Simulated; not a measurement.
# Metal on semiconductor: SiC/MoS2/MgB2

Aim: where the metal's Fermi level sits in the semiconductor's gap in SiC/MoS2/MgB2, and what the stack passes. The semiconductor is SiC zinc blende(111), undoped, with its far face capped by hydrogen, and the metal is MgB2 AlB2(0001), with MoS2 3R layers between them (two layers in the relaxed core). After relaxation the nearest pair at the metal is Mg–S at 2.47 Å, along the normal. The common net has a side of 3.097 Å, which strains the semiconductor by +0.0 %, the layer between by -2.3 % and the metal by +0.9 %, against typed lattice constants near PBE's. The first steps treat the bulk crystals alone.

Method: PBE+D3(BJ) DFT, plane waves, PAW files, in the first sound run; inputs show where later runs differ.

## 1. Starting point

It takes space group F-43m (No. 216, cubic). The conventional cell has a = 4.380 Å, b = 4.380 Å, c = 4.380 Å, α = 90.00°, β = 90.00°, γ = 90.00°. Nearest to Si lie 4 C at 1.90 Å. C has 4 Si at 1.90 Å nearest. Farther neighbours are not listed.

## 2. The strained electrode, 6 atoms, electrode SiC zinc blende(111)

The electrode is held to the junction's net and relaxed along the normal; its spacing is used for the ideal lead layers.

The input, input.yaml:

```yaml
crystal:
  lattice:
    - [3.097, 0.0, 0.0]
    - [-1.5485, 2.6820806755, 0.0]
    - [0.0, 0.0, 7.5866014998]
  atoms:
    - { symbol: Si, position: [0.0, 0.0, 0.0] }
    - { symbol: C, position: [0.0, 0.0, 0.25] }
    - { symbol: Si, position: [0.3333333333, 0.6666666667, 0.3333333333] }
    - { symbol: C, position: [0.3333333333, 0.6666666667, 0.5833333333] }
    - { symbol: Si, position: [0.6666666667, 0.3333333333, 0.6666666667] }
    - { symbol: C, position: [0.6666666667, 0.3333333333, 0.9166666667] }
kpoints:
  mp_grid: { grid: [12, 12, 4] }
scf:
  occupations: { method: fermi_dirac, width: 0.1 }
  max_iter: 150
hamiltonian:
  xc: pbe
  dispersion: d3bj
relax:
  f_tol: 0.01
  max_steps: 40
  cell: { fix: [a, b, angles] }
```

On the command line:

```sh
$ dft run input.yaml --threads 4 --pin off --max-ram 16384MiB --backend cpu --events-out ev --progress --plain --runs-dir out
```

Numbers of over 12 decimals in the logs are rounded to 6 here.

Log:

```text
Engine: dft, x86_64-unknown-linux-gnu
Pseudopotentials: kind: paw
Pseudopotential: Si, paw, valence charge 4, recommended cutoff 420 eV (normal), Si.paw
Pseudopotential: C, paw, valence charge 4, recommended cutoff 420 eV (normal), C.paw
Functional definition: PBE
  parameter kappa = 0.804
  parameter beta = 0.066725
  exchange = pbe_x(kappa = kappa, mu = beta*pi^2/3)
  correlation = pbe_c(beta = beta)
Crystal: 6 atoms, lattice volume = 63.017 Å³
Basis set: ecut = 420 eV, 1225 PW (Γ), exchange–correlation on 48×48×108 points (8 copies of the dense FFT grid, shifted against one another)
Bands: 18, of which v1, the nominal top of the filled ones, is band 12 counted from 1 (11 counted from 0)
Symmetry: 18 space group operations
Space group: R3m (ITA 160), of the structure as read, at distance tolerance 4.0e-5 Å
k-points: 69 of 576 (time reversal used)
Non-local potential: Si, projectors of the file, l = 0: 2, l = 1: 2, l = 2: 2
Non-local potential: C, projectors of the file, l = 0: 2, l = 1: 2, l = 2: 1
PAW form: soft (Blöchl's): semilocal exchange-correlation on the pseudo side does not see the compensation charge
PAW one-centre angular grid: Si, 110 points (default); XC on 64 Gauss nodes
PAW one-centre angular grid: C, 110 points (default); XC on 64 Gauss nodes
Initial density: superposition of atomic densities (neutral atoms: chi_scale 0, normalization atom), corrected by the library's trained network
Initial wavefunctions: pseudopotential atomic-orbital guess
Functional: x = pbe(κ = 0.804, μ = 0.219515), c = pbe(β = 0.066725)
SCF iter   1: F=—  HF=-2663.260620 eV  |F-HF|=—  |Δ(HF+E_count)|=         —  Δρ=2.38e-3  dr2=3.80e-3  ethr=1.77e-3  ⟨swp⟩=5.7  Hψ=7146  notcnv=0
preconditioner: auto → none  [insulator: Δε(μ)=1.348 eV  Ē_g=11.854 eV  σ=0.100 eV  W_gap=1.00  n_scr=4 (ndim 8)  ℏωp=22.9 eV  f_vac=0.000  D(μ)=0.00/eV (n_scr^D=0)  ε∞_Penn≈4.7]
SCF iter   2: F=—  HF=-2663.260552 eV  |F-HF|=—  |Δ(HF+E_count)|=   6.75e-5  Δρ=5.54e-4  dr2=5.85e-5  ethr=1.58e-5  ⟨swp⟩=2.3  Hψ=2588  notcnv=0
SCF iter   3: F=—  HF=-2663.260716 eV  |F-HF|=—  |Δ(HF+E_count)|=   1.64e-4  Δρ=2.58e-4  dr2=1.20e-5  ethr=2.44e-7  ⟨swp⟩=2.8  Hψ=1980  notcnv=0
iter 4 did not close the SCF: its close was put off for the readings that it lacked (scf_convergence_deferred on its scf_iter line)
SCF iter   4: F=-2663.260763 eV  HF=-2663.260762 eV  |F-HF|=1.88e-7  |Δ(HF+E_count)|=   4.61e-5  Δρ=1.36e-5  dr2=5.17e-8  ethr=5.01e-8  ⟨swp⟩=2.0  Hψ=1946  notcnv=0
iter 5 did not close the SCF: its close was put off for the readings that it lacked (scf_convergence_deferred on its scf_iter line)
SCF iter   5: F=-2663.260763 eV  HF=-2663.260763 eV  |F-HF|=7.41e-10  |Δ(HF+E_count)|=   2.12e-7  Δρ=1.49e-6  dr2=9.24e-10  ethr=2.16e-10  ⟨swp⟩=2.0  Hψ=1968  notcnv=0
SCF iter   6: F=-2663.260763 eV  HF=-2663.260763 eV  |F-HF|=2.82e-11  |Δ(HF+E_count)|=  8.76e-10  Δρ=2.40e-7  dr2=2.15e-11  ethr=3.85e-12  ⟨swp⟩=1.4  Hψ=3466  notcnv=0
SCF 1 converged in 6 iterations: F = -2663.260763 eV  dr2 = 2.15e-11
  greatest PAW one-centre occupation: 0.643 electrons in one spin orbital (limit 2), on the C atom at site 5 (counted from 0), in its partial waves of l = 0
relax step   1: F+E_penalty+E_count = -2663.26076253 eV  Δ(F+E_penalty+E_count) = +0.000e0 eV  max|allowed force component| = 5.993e-4 eV/Å  Δτ_max = 0.0000 Å  P = -4.555 GPa  Ω = 63.017 Å³  fix = [a, b, alpha, beta, gamma]  reactions: a -4.542, b -4.542 GPa  (6 SCF iters, dr2 threshold 1.00e-7 eV, accepted)
Crystal: 6 atoms, lattice volume = 62.565 Å³
Basis set: ecut = 420 eV, 1213 PW (Γ), exchange–correlation on 48×48×108 points (8 copies of the dense FFT grid, shifted against one another)
Initial density: handed on by an earlier stage of this run
Initial wavefunctions: those handed on with the density
iter 1 solved again at ethr=1.15e-5 eV; its pass at ethr=3.10e-3 eV (dr2=2.77e-3 eV) is discarded
SCF iter   1: F=—  HF=-2663.269685 eV  |F-HF|=—  |Δ(HF+E_count)|=         —  Δρ=2.01e-3  dr2=2.86e-3  ethr=1.15e-5  ⟨swp⟩=2.8  Hψ=7187  notcnv=0
preconditioner: auto → none  [insulator: Δε(μ)=1.332 eV  Ē_g=11.925 eV  σ=0.100 eV  W_gap=1.00  n_scr=4 (ndim 8)  ℏωp=23.0 eV  f_vac=0.000  D(μ)=0.00/eV (n_scr^D=0)  ε∞_Penn≈4.7]
SCF iter   2: F=—  HF=-2663.268825 eV  |F-HF|=—  |Δ(HF+E_count)|=   8.60e-4  Δρ=4.85e-4  dr2=1.13e-4  ethr=1.15e-5  ⟨swp⟩=2.1  Hψ=1886  notcnv=0
SCF iter   3: F=—  HF=-2663.268824 eV  |F-HF|=—  |Δ(HF+E_count)|=   1.59e-6  Δρ=1.54e-4  dr2=7.55e-6  ethr=4.73e-7  ⟨swp⟩=2.2  Hψ=2070  notcnv=0
iter 4 did not close the SCF: its close was put off for the readings that it lacked (scf_convergence_deferred on its scf_iter line)
SCF iter   4: F=-2663.268825 eV  HF=-2663.268825 eV  |F-HF|=1.08e-7  |Δ(HF+E_count)|=   1.43e-6  Δρ=2.11e-5  dr2=1.06e-7  ethr=3.15e-8  ⟨swp⟩=2.0  Hψ=2070  notcnv=0
iter 5 did not close the SCF: its close was put off for the readings that it lacked (scf_convergence_deferred on its scf_iter line)
SCF iter   5: F=-2663.268825 eV  HF=-2663.268825 eV  |F-HF|=1.18e-9  |Δ(HF+E_count)|=   1.19e-7  Δρ=1.90e-6  dr2=1.08e-9  ethr=4.43e-10  ⟨swp⟩=2.5  Hψ=2038  notcnv=0
SCF iter   6: F=-2663.268825 eV  HF=-2663.268825 eV  |F-HF|=1.32e-11  |Δ(HF+E_count)|=   1.38e-9  Δρ=1.92e-7  dr2=9.18e-12  ethr=4.48e-12  ⟨swp⟩=1.0  Hψ=3506  notcnv=0
SCF 2 converged in 6 iterations: F = -2663.268825 eV  dr2 = 9.18e-12
  greatest PAW one-centre occupation: 0.644 electrons in one spin orbital (limit 2), on the C atom at site 5 (counted from 0), in its partial waves of l = 0
relax step   2: F+E_penalty+E_count = -2663.26882530 eV  Δ(F+E_penalty+E_count) = -8.063e-3 eV  max|allowed force component| = 5.768e-2 eV/Å  Δτ_max = 0.0033 Å  P = -3.047 GPa  Ω = 62.565 Å³  energy of the carried Pulay correction = +8.085e-4 eV  fix = [a, b, alpha, beta, gamma]  reactions: a -4.094, b -4.094 GPa  (6 SCF iters, dr2 threshold 6.00e-7 eV, accepted)
Crystal: 6 atoms, lattice volume = 62.492 Å³
iter 1 solved again at ethr=3.71e-7 eV; its pass at ethr=3.10e-3 eV (dr2=8.91e-5 eV) is discarded
SCF iter   1: F=—  HF=-2663.269323 eV  |F-HF|=—  |Δ(HF+E_count)|=         —  Δρ=3.84e-4  dr2=9.75e-5  ethr=3.71e-7  ⟨swp⟩=2.8  Hψ=6920  notcnv=0
preconditioner: auto → none  [insulator: Δε(μ)=1.306 eV  Ē_g=11.926 eV  σ=0.100 eV  W_gap=1.00  n_scr=4 (ndim 8)  ℏωp=23.0 eV  f_vac=0.000  D(μ)=0.00/eV (n_scr^D=0)  ε∞_Penn≈4.7]
SCF iter   2: F=—  HF=-2663.269301 eV  |F-HF|=—  |Δ(HF+E_count)|=   2.19e-5  Δρ=9.94e-5  dr2=4.61e-6  ethr=3.71e-7  ⟨swp⟩=2.1  Hψ=1891  notcnv=0
iter 3 did not close the SCF: its close was put off for the readings that it lacked (scf_convergence_deferred on its scf_iter line)
SCF iter   3: F=-2663.269300 eV  HF=-2663.269300 eV  |F-HF|=9.92e-9  |Δ(HF+E_count)|=   1.41e-6  Δρ=2.48e-5  dr2=1.96e-7  ethr=1.92e-8  ⟨swp⟩=2.7  Hψ=2085  notcnv=0
iter 4 did not close the SCF: its close was put off for the readings that it lacked (scf_convergence_deferred on its scf_iter line)
SCF iter   4: F=-2663.269300 eV  HF=-2663.269300 eV  |F-HF|=3.39e-9  |Δ(HF+E_count)|=   3.66e-9  Δρ=4.71e-6  dr2=5.79e-9  ethr=8.15e-10  ⟨swp⟩=2.1  Hψ=2074  notcnv=0
iter 5 did not close the SCF: its close was put off for the readings that it lacked (scf_convergence_deferred on its scf_iter line)
SCF iter   5: F=-2663.269300 eV  HF=-2663.269300 eV  |F-HF|=1.11e-10  |Δ(HF+E_count)|=   3.74e-9  Δρ=5.50e-7  dr2=9.88e-11  ethr=2.41e-11  ⟨swp⟩=2.9  Hψ=2192  notcnv=0
SCF iter   6: F=-2663.269300 eV  HF=-2663.269300 eV  |F-HF|=2.27e-12  |Δ(HF+E_count)|=  1.28e-10  Δρ=8.88e-8  dr2=2.14e-12  ethr=1.00e-12  ⟨swp⟩=1.0  Hψ=3585  notcnv=0
SCF 3 converged in 6 iterations: F = -2663.269300 eV  dr2 = 2.14e-12
relax step   3: F+E_penalty+E_count = -2663.26929957 eV  Δ(F+E_penalty+E_count) = -4.743e-4 eV  max|allowed force component| = 3.655e-2 eV/Å  Δτ_max = 0.0003 Å  P = -2.797 GPa  Ω = 62.492 Å³  energy of the carried Pulay correction = +9.389e-4 eV  fix = [a, b, alpha, beta, gamma]  reactions: a -4.074, b -4.074 GPa  (6 SCF iters, dr2 threshold 6.00e-7 eV, accepted)
[...]
relax step   4: F+E_penalty+E_count = -2663.26942675 eV  Δ(F+E_penalty+E_count) = -1.272e-4 eV  max|allowed force component| = 3.364e-5 eV/Å  Δτ_max = 0.0009 Å  P = -2.755 GPa  Ω = 62.481 Å³  energy of the carried Pulay correction = +9.581e-4 eV  fix = [a, b, alpha, beta, gamma]  reactions: a -4.132, b -4.132 GPa  (6 SCF iters, dr2 threshold 1.46e-7 eV, accepted)
Initial wavefunctions: pseudopotential atomic-orbital guess (no wavefunctions were taken with the density)
iter 1 solved again at ethr=7.85e-8 eV; its pass at ethr=3.10e-3 eV (dr2=1.88e-5 eV) is discarded
SCF iter   1: F=—  HF=-2663.268558 eV  |F-HF|=—  |Δ(HF+E_count)|=         —  Δρ=4.28e-5  dr2=1.56e-7  ethr=7.85e-8  ⟨swp⟩=3.0  Hψ=10467  notcnv=0
preconditioner: auto → none  [insulator: Δε(μ)=1.310 eV  Ē_g=11.926 eV  σ=0.100 eV  W_gap=1.00  n_scr=4 (ndim 8)  ℏωp=23.0 eV  f_vac=0.000  D(μ)=0.00/eV (n_scr^D=0)  ε∞_Penn≈4.7]
SCF iter   2: F=—  HF=-2663.268567 eV  |F-HF|=—  |Δ(HF+E_count)|=   8.76e-6  Δρ=2.16e-5  dr2=3.44e-8  ethr=6.49e-10  ⟨swp⟩=2.0  Hψ=2062  notcnv=0
SCF iter   3: F=—  HF=-2663.268567 eV  |F-HF|=—  |Δ(HF+E_count)|=   1.42e-7  Δρ=3.02e-6  dr2=1.10e-9  ethr=1.43e-10  ⟨swp⟩=2.0  Hψ=2041  notcnv=0
SCF iter   4: F=—  HF=-2663.268567 eV  |F-HF|=—  |Δ(HF+E_count)|=   2.62e-9  Δρ=5.22e-7  dr2=6.34e-11  ethr=4.59e-12  ⟨swp⟩=2.2  Hψ=1993  notcnv=0
iter 5 did not close the SCF: its close was put off for the readings that it lacked (scf_convergence_deferred on its scf_iter line)
SCF iter   5: F=-2663.268567 eV  HF=-2663.268567 eV  |F-HF|=4.55e-13  |Δ(HF+E_count)|=  3.59e-11  Δρ=9.52e-8  dr2=2.09e-12  ethr=1.00e-12  ⟨swp⟩=1.0  Hψ=1242  notcnv=0
SCF iter   6: F=-2663.268567 eV  HF=-2663.268567 eV  |F-HF|=9.09e-13  |Δ(HF+E_count)|=  2.73e-12  Δρ=1.43e-8  dr2=3.92e-14  ethr=1.00e-12  ⟨swp⟩=2.3  Hψ=3641  notcnv=0
SCF 5 converged in 6 iterations: F = -2663.268567 eV  dr2 = 3.92e-14
relax step   5: F+E_penalty+E_count = -2663.26856672 eV  Δ(F+E_penalty+E_count) = +8.600e-4 eV  max|allowed force component| = 2.372e-5 eV/Å  Δτ_max = 0.0000 Å  P = -2.779 GPa  Ω = 62.481 Å³  fix = [a, b, alpha, beta, gamma]  reactions: a -4.147, b -4.147 GPa  stress off target by 4.38e-2 GPa on what of the cell is left free  SCF on the basis re-selected at this cell (its energy is not comparable with the rows above)  (6 SCF iters)
basis re-selected at this cell: Δ(F+E_penalty+E_count) = +8.600e-4 eV, ΔP = -0.024 GPa vs the last step (what re-selecting the basis moved, of the pressure what is left beyond the Pulay correction that the steps carried, after the strain that the cell walked since its last selection, with what the two solves' SCF thresholds leave and, on support functions, any second-order correction that the steps lacked; it is no m [...]
SCF converged after 6 iterations
Free energy (F): -2663.268567 eV
Harris-Foulkes:  -2663.268567 eV  (|F-HF|=9.09e-13)
Internal energy: -2663.268509 eV  (E = F + TS)
E sigma→0 (E₀):  -2663.268538 eV
Entropy (-TS):   -0.000058 eV (-0.010 meV/atom)
Fermi energy:    10.176135 eV
--- Per-component energies (eV) ---
  E_band       = 84.528992
  E_kinetic    = 406.109928
  E_local      = -314.411679  (includes V_loc(G=0)·N_el)
  E_nonlocal   = 155.304386
  E_hartree    = 96.363201
  E_xc         = -316.159897
  E_vxc        = -327.654188  (∫ρ·V_xc dr)
  E_paw        = -1836.181370  (= ΣΔE_a)
  E_vpaw       = -27.545893  (= ΣTr[D̂ρ^β])
  E_aug_tail   = 0.000035  (compensation charges beyond the density's cutoff)
  E_ewald      = -852.497801
  E_disp       = -1.795312  (pairwise vdW)
  E_smearing   = -0.000058  (= −TS)
  E_closure    = 0.000000  (closes the sum)
  Σ components = -2663.268567   (vs F -2663.268567, Δ=0.00e0)
--- Forces (eV/Å), atoms counted from 1 ---
  atom   1  Si    -0.00000000     0.00000000     0.00002386
  atom   2  C      0.00000000    -0.00000000    -0.00002359
  atom   3  Si    -0.00000000     0.00000000     0.00002386
  atom   4  C      0.00000000    -0.00000000    -0.00002359
  atom   5  Si     0.00000000     0.00000000     0.00002386
  atom   6  C      0.00000000    -0.00000000    -0.00002359
  max |Σ_I F_I| component: 8.15e-7 eV/Å
--- Stress (GPa, compression-positive) ---
       -4.146619      -0.000000      -0.000000
        0.000000      -4.146619       0.000000
       -0.000000       0.000000      -0.043770
  P = ⅓ Tr σ = -2.7790 GPa (-27.790 kbar)
--- Relaxed structure (4 steps of the walk, 4 accepted, 1 SCFs on fresh bases) ---
  F+E_penalty+E_count = -2663.26856672 eV   max|allowed force component| = 2.372e-5 eV/Å   (the final SCF, on the basis selected at the relaxed cell)
  cell:  # Å, volume = 62.4813 Å³
    - [3.097000, 0, 0]
    - [-1.548500, 2.682081, 0]
    - [0, 0, 7.522069]
  atoms:
    - { symbol: Si, position: [-1.025446315138081e-19, 0, -0.000279886] }
    - { symbol: C, position: [1.0254463151380812e-19, 0, 0.250280] }
    - { symbol: Si, position: [0.333333, 0.666667, 0.333053] }
    - { symbol: C, position: [0.333333, 0.666667, 0.583613] }
    - { symbol: Si, position: [0.666667, 0.333333, 0.666387] }
    - { symbol: C, position: [0.666667, 0.333333, 0.916947] }
```

The job ended after 7.8 s (4 threads of Intel Xeon Platinum 8488C (Sapphire Rapids), shared host; peak memory 0.49 GiB).

Relaxation path:

```csv
step,energy less that of the first step (eV),largest force component (eV/Å),pressure (GPa),volume (Å³)
1,0.0000,0.0006,-4.55,63.02
2,-0.0081,0.0577,-3.05,62.56
3,-0.0085,0.0365,-2.80,62.49
4,-0.0087,0.0000,-2.76,62.48
5*,-0.0078,0.0000,-2.78,62.48
```

Relaxation steps marked * repeat the geometry before them on a plane-wave basis chosen anew for their cell, so energy and pressure can jump there.

The run keeps the 18 symmetry operations that it works with, so distortions that break them were not tested.

```csv
cell as run,before,after,change
a (Å),3.097,3.097,-0.0 %
b (Å),3.097,3.097,-0.0 %
c (Å),7.587,7.522,-0.9 %
volume (Å³/atom),10.50,10.41,-0.9 %
```

Final coordinates:

```xyz
6
Lattice="3.0970 0.0000 0.0000 -1.5485 2.6821 0.0000 0.0000 0.0000 7.5221" Properties=species:S:1:pos:R:3 pbc="T T T"
Si    0.0000    0.0000   -0.0021
C     0.0000    0.0000    1.8826
Si    0.0000    1.7881    2.5053
C     0.0000    1.7881    4.3900
Si    1.5485    0.8940    5.0126
C     1.5485    0.8940    6.8973
```

Numbers from this step:

| Item | Value |
| --- | --- |
| free energy | -2663.2686 eV |
| Fermi energy | 10.18 eV |
| pressure | -2.779 GPa |

The relaxation ends with a largest force component of 2.4e-5 eV/Å.

(Part 1 of 5 ends here.)

[Logs are printed without paths, hosts, clocks, repeated set-up lines and the standing remarks that a program may print on its own settings, such as how far it seeks lower states.]

[Hosts, paths, dates, database ids (printed as entryN), source tags and the programs' standing remarks are cut or masked in the printed files.]
